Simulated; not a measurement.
# What other settings do to the phonons of ZrTeSe monolayer, Janus, part 2 of 2

Which inputs matter for the phonons of ZrTeSe monolayer, Janus, and which break the run?

DFT PBE, scalar-relativistic, plane waves, PAW.

So far, highest frequency on the path or at a solved wavevector (cm⁻¹): step 3 (response at finite wavevector) 236; step 4 (q mesh 2×2×1, other threshold) 236.

## (5) Test: SCF threshold 1e-07 eV

The change under test: SCF threshold 1e-07 eV. Left out, the threshold of a response run is 1e-10 eV or tighter, since second derivatives need a tighter ground state than energies do; the typed value is looser. Against the base run the input also has a 2×2×1 q mesh.

Input file input.yaml:

```yaml
crystal:
  lattice:
    - [3.8904853161, 0.0, 0.0]
    - [-1.945242658, 3.3692591168, 0.0]
    - [0.0, 0.0, 30.0]
  atoms:
    - { symbol: Zr, position: [0.0, 0.0, 0.3367333867] }
    - { symbol: Se, position: [0.3333333333, 0.6666666667, 0.3860326785] }
    - { symbol: Te, position: [0.6666666667, 0.3333333333, 0.2739006014] }
  periodic: [true, true, false]
kpoints:
  mp_grid: { grid: [12, 12, 1] }
hamiltonian:
  xc: pbe
scf:
  occupations: { method: methfessel_paxton, width: 0.15 }
  convergence: { dr2_threshold: 1.0e-07 }
output:
  eigenvalues: true
phonons:
  method: dfpt
  qmesh: [2, 2, 1]
  temperatures: { t_max: 1000, t_step: 50 }
  qpath:
    path:
      - [0.0, 0.0, 0.0]
      - [0.5, 0.0, 0.0]
      - [0.33333333, 0.33333333, 0.0]
      - [0.0, 0.0, 0.0]
    npoints: 10
```

On the command line:

```
dft run input.yaml --threads 8 --pin off --max-ram 14336MiB --backend cpu --events-out ev --progress --plain --runs-dir out
```

Numbers of over 12 decimals in the logs are rounded to 6 here.

The program printed:

```text
[...]
Crystal: 3 atoms, lattice volume = 393.242 Å³
Basis set: ecut = 420 eV, 7805 PW (Γ), exchange–correlation on 54×54×432 points (8 copies of the dense FFT grid, shifted against one another)
Bands: 27, of which v1, the nominal top of the filled ones, is band 22 counted from 1 (21 counted from 0)
Symmetry: 6 space group operations
k-points: 19 of 144 (time reversal used)
[...]
SCF iter   1: F=—  HF=-16636.244549 eV  |F-HF|=—  |Δ(HF+E_count)|=         —  Δρ=1.36e-3  dr2=8.81e-2  ethr=1.77e-3  ⟨swp⟩=10.6  Hψ=3053  notcnv=0
[...]
SCF iter   9: F=-16636.237777 eV  HF=-16636.237777 eV  |F-HF|=1.83e-8  |Δ(HF+E_count)|=   3.95e-8  S|Δr|=    0.00e0  Δρ=2.55e-6  dr2=3.33e-8  ethr=2.27e-10  ⟨swp⟩=19.3  Hψ=4714  notcnv=0
SCF 1 converged in 9 iterations: F = -16636.237777 eV  dr2 = 3.33e-8
[...]
SCF converged after 9 iterations
[...]
Free energy (F): -16636.237777 eV
[...]
Internal energy: -16636.238080 eV  (E = F + TS)
E sigma→0 (E₀):  -16636.237853 eV
Entropy (-TS):   0.000303 eV (0.101 meV/atom)
Fermi energy:    -4.900101 eV
[...]
--- Band table (eV; the first three rows and the last of 19) ---
  k-point 0: bands = [... 18 lower, -7.7173, -6.5104, -4.7034, -4.7034, -4.2688, -4.2688, -3.7575, -1.1575, ... 1 higher]
  k-point 1: bands = [... 18 lower, -7.6953, -6.3446, -5.4013, -5.0646, -4.1638, -3.8944, -3.5372, -1.4995, ... 1 higher]
  k-point 2: bands = [... 18 lower, -7.6477, -6.5504, -6.0425, -5.4879, -4.2935, -3.4525, -3.2594, -1.9247, ... 1 higher]
  k-point 18: bands = [... 18 lower, -8.4646, -7.4167, -7.3578, -7.1088, -3.5273, -3.2423, -3.0671, -1.5592, ... 1 higher]
[...]
ASR residual: 2.481e-3 → 0.000e0 eV/Å²; symmetrization residual: 2.463e-7 eV/Å²
  ASR residual per site (eV/Å²): 2.00e-3 1.38e-3 2.48e-3
  Γ frequencies (cm⁻¹): 0.00 0.00 0.00 93.27 93.27 141.73 141.73 155.40 236.10
--- Phonons (arbitrary-q DFPT): 2 irreducible q on the 2×2×1 mesh ---
[...]
interpolated dispersion: 31 rows × 9 modes
[...]
```

The job ended after 1.7 min (8 threads of Arm Neoverse V2, shared host; peak memory 2.2 GiB).

Numbers from this step:

```
sum-rule residual before enforcement                  : 0.002481 eV/Å²
lowest mode on the q mesh (acoustic modes at Γ apart) : 51.97 cm⁻¹
```

Frequencies (cm⁻¹) solved at each irreducible wavevector; negative means imaginary. Frequencies by wavevector, by row:

| q in reciprocal lattice units | star | mode 1 | mode 2 | mode 3 | mode 4 | mode 5 | mode 6 | mode 7 | mode 8 | mode 9 |
| --- | --- | --- | --- | --- | --- | --- | --- | --- | --- | --- |
| 0 0 0 | 1 | 0 | 0 | 0 | 93.3 | 93.3 | 141.7 | 141.7 | 155.4 | 236.1 |
| 0 -0.5 0 | 3 | 52 | 62.4 | 80.1 | 107.7 | 131.4 | 132.4 | 145.2 | 173.2 | 226 |

Patterns of degenerate modes are one choice out of their space. Modes at Γ, with each element's share of the kinetic energy:

| mode | frequency (cm⁻¹) | symmetry | Zr % | Se % | Te % |
| --- | --- | --- | --- | --- | --- |
| 1 | 0.0 | acoustic | 31 | 27 | 43 |
| 2 | 0.0 | acoustic | 31 | 27 | 43 |
| 3 | 0.0 | acoustic | 31 | 27 | 43 |
| 4 | 93.3 | E | 36 | 9 | 55 |
| 5 | 93.3 | E | 36 | 9 | 55 |
| 6 | 141.7 | E | 34 | 64 | 2 |
| 7 | 141.7 | E | 34 | 64 | 2 |
| 8 | 155.4 | A1 | 2 | 50 | 47 |
| 9 | 236.1 | A1 | 67 | 23 | 10 |

With SCF threshold 1e-07 eV the modes at Γ move by less than 0.1 cm⁻¹.

## (6) Test: Fermi-Dirac smearing 0.25 eV

The change under test: Fermi-Dirac smearing 0.25 eV. Smearing changes how the states near the Fermi level or the gap screen a displacement. Against the base run the input also has a 2×2×1 q mesh.

Edit input.yaml of step 5 so:

```diff
@@ -15,4 +15,3 @@
 scf:
-  occupations: { method: methfessel_paxton, width: 0.15 }
-  convergence: { dr2_threshold: 1.0e-07 }
+  occupations: { method: fermi_dirac, width: 0.25 }
 output:
```

The program printed:

```text
band count auto-derived: 32 (N_el = 44.0; filled up to band 22; 27 by the electrons, moments and atoms)
[...]
Crystal: 3 atoms, lattice volume = 393.242 Å³
Basis set: ecut = 420 eV, 7805 PW (Γ), exchange–correlation on 54×54×432 points (8 copies of the dense FFT grid, shifted against one another)
Bands: 32, of which v1, the nominal top of the filled ones, is band 22 counted from 1 (21 counted from 0)
Symmetry: 6 space group operations
k-points: 19 of 144 (time reversal used)
[...]
SCF iter   1: F=—  HF=-16636.316680 eV  |F-HF|=—  |Δ(HF+E_count)|=         —  Δρ=1.53e-3  dr2=4.79e-2  ethr=1.77e-3  ⟨swp⟩=13.1  Hψ=4011  notcnv=0
[...]
SCF iter  11: F=-16636.314571 eV  HF=-16636.314571 eV  |F-HF|=4.00e-11  |Δ(HF+E_count)|=  4.07e-10  Δρ=1.26e-8  dr2=4.43e-13  ethr=1.00e-12  ⟨swp⟩=16.8  Hψ=3915  notcnv=0
SCF 1 converged in 11 iterations: F = -16636.314571 eV  dr2 = 4.43e-13
[...]
SCF converged after 11 iterations
Free energy (F): -16636.314571 eV
[...]
Internal energy: -16636.121512 eV  (E = F + TS)
E sigma→0 (E₀):  -16636.218041 eV
Entropy (-TS):   -0.193059 eV (-64.353 meV/atom)
Fermi energy:    -5.068355 eV
[...]
--- Band table (eV; the first three rows and the last of 19) ---
  k-point 0: bands = [... 18 lower, -7.7048, -6.5363, -4.7446, -4.7446, -4.2498, -4.2498, -3.7433, -1.1564 (-1.1565°), ... 6 higher]
  k-point 1: bands = [... 18 lower, -7.6823, -6.3675, -5.4330, -5.0923, -4.1508, -3.8897, -3.5289, -1.4972 (-1.4972°), ... 6 higher]
  k-point 2: bands = [... 18 lower, -7.6335, -6.5756, -6.0762, -5.5171, -4.2797, -3.4483, -3.2536, -1.9164, ... 6 higher]
  k-point 18: bands = [... 18 lower, -8.5071, -7.4073, -7.3859, -7.1450, -3.5070, -3.2312, -3.0609, -1.5508, ... 6 higher]
  ° read free of the cell's end (the report's vacuum.weakly_bound_levels)
[...]
ASR residual: 3.034e-4 → 0.000e0 eV/Å²; symmetrization residual: 3.847e-5 eV/Å²
  ASR residual per site (eV/Å²): 3.03e-4 1.62e-5 6.46e-5
  Γ frequencies (cm⁻¹): 0.00 0.00 0.00 97.70 97.70 147.27 147.27 151.52 232.47
--- Phonons (arbitrary-q DFPT): 2 irreducible q on the 2×2×1 mesh ---
[...]
interpolated dispersion: 31 rows × 9 modes
[...]
```

It took 1.9 min on 8 threads; peak memory 2.3 GiB.

Numbers from this step:

```
sum-rule residual before enforcement                    : 3.03e-4 eV/Å²
lowest frequency on the path                            : -1.534 cm⁻¹
highest frequency on the path or at a solved wavevector : 232.5 cm⁻¹
mean frequency                                          : 123.8 cm⁻¹
highest optical mode at the zone centre (no LO-TO term) : 232.5 cm⁻¹
lowest optical zone-centre mode                         : 97.7 cm⁻¹
lowest mode on the q mesh (acoustic modes at Γ apart)   : 61.03 cm⁻¹
zero-point energy per atom                              : 23 meV
heat capacity at 300 K                                  : 24.09 J/(mol atoms K)
vibrational entropy at 300 K                            : 40.89 J/(mol atoms K)
```

Frequencies (cm⁻¹) solved at each irreducible wavevector; negative means imaginary. Frequencies by wavevector, by row:

| q in reciprocal lattice units | star | mode 1 | mode 2 | mode 3 | mode 4 | mode 5 | mode 6 | mode 7 | mode 8 | mode 9 |
| --- | --- | --- | --- | --- | --- | --- | --- | --- | --- | --- |
| 0 0 0 | 1 | 0 | 0 | 0 | 97.7 | 97.7 | 147.3 | 147.3 | 151.5 | 232.5 |
| 0 -0.5 0 | 3 | 61 | 77.3 | 97.5 | 103.4 | 131 | 142 | 145.2 | 173.2 | 220.5 |

Patterns of degenerate modes are one choice out of their space. Modes at Γ, with each element's share of the kinetic energy:

| mode | frequency (cm⁻¹) | symmetry | Zr % | Se % | Te % |
| --- | --- | --- | --- | --- | --- |
| 1 | 0.0 | acoustic | 31 | 27 | 43 |
| 2 | 0.0 | acoustic | 31 | 27 | 43 |
| 3 | 0.0 | acoustic | 31 | 27 | 43 |
| 4 | 97.7 | E | 30 | 13 | 57 |
| 5 | 97.7 | E | 30 | 13 | 57 |
| 6 | 147.3 | E | 39 | 60 | 1 |
| 7 | 147.3 | E | 39 | 60 | 1 |
| 8 | 151.5 | A1 | 3 | 48 | 49 |
| 9 | 232.5 | A1 | 66 | 26 | 8 |

With Fermi-Dirac smearing 0.25 eV the modes at Γ move by up to 5.5 cm⁻¹.

## (7) What came out

```
highest optical mode at the zone centre (no LO-TO term), base                         : 236 cm⁻¹
lowest optical zone-centre mode, base                                                 : 93.3 cm⁻¹
highest optical mode at the zone centre (no LO-TO term), SCF threshold 1e-05 eV       : 236 cm⁻¹
lowest optical zone-centre mode, SCF threshold 1e-05 eV                               : 93.3 cm⁻¹
highest optical mode at the zone centre (no LO-TO term), SCF threshold 1e-07 eV       : 236 cm⁻¹
lowest optical zone-centre mode, SCF threshold 1e-07 eV                               : 93.3 cm⁻¹
highest optical mode at the zone centre (no LO-TO term), Fermi-Dirac smearing 0.25 eV : 232 cm⁻¹
lowest optical zone-centre mode, Fermi-Dirac smearing 0.25 eV                         : 97.7 cm⁻¹
```

In words: Of the tests that ran, the largest move (5.5 cm⁻¹) comes with Fermi-Dirac smearing 0.25 eV. With SCF threshold 1e-05 eV the modes at Γ move by less than 0.1 cm⁻¹. With SCF threshold 1e-07 eV the modes at Γ move by less than 0.1 cm⁻¹. With Fermi-Dirac smearing 0.25 eV the modes at Γ move by up to 5.5 cm⁻¹. With no gap, or one that is small against the smearing, the frequencies hang on the k mesh and the smearing, most of all near Kohn anomalies. In a sheet or slab the interpolated bending branch near Γ is rough, since the rotational sum rule isn't imposed. A semilocal functional can close a gap that the real compound would have, so the metallic treatment may be an artefact of the level. Spin-orbit coupling is left out, which can matter for the heavy elements here. The starting cell was built on a prototype and not taken from a measurement. These are harmonic frequencies at zero temperature: anharmonic shifts, linewidths and thermal expansion are left out.

[Logs are printed without paths, hosts, clocks, repeated set-up lines and the standing remarks that a program may print on its own settings, such as how far it seeks lower states.]

[Hosts, paths, dates, database ids (printed as entryN), source tags and the programs' standing remarks are cut or masked in the printed files.]
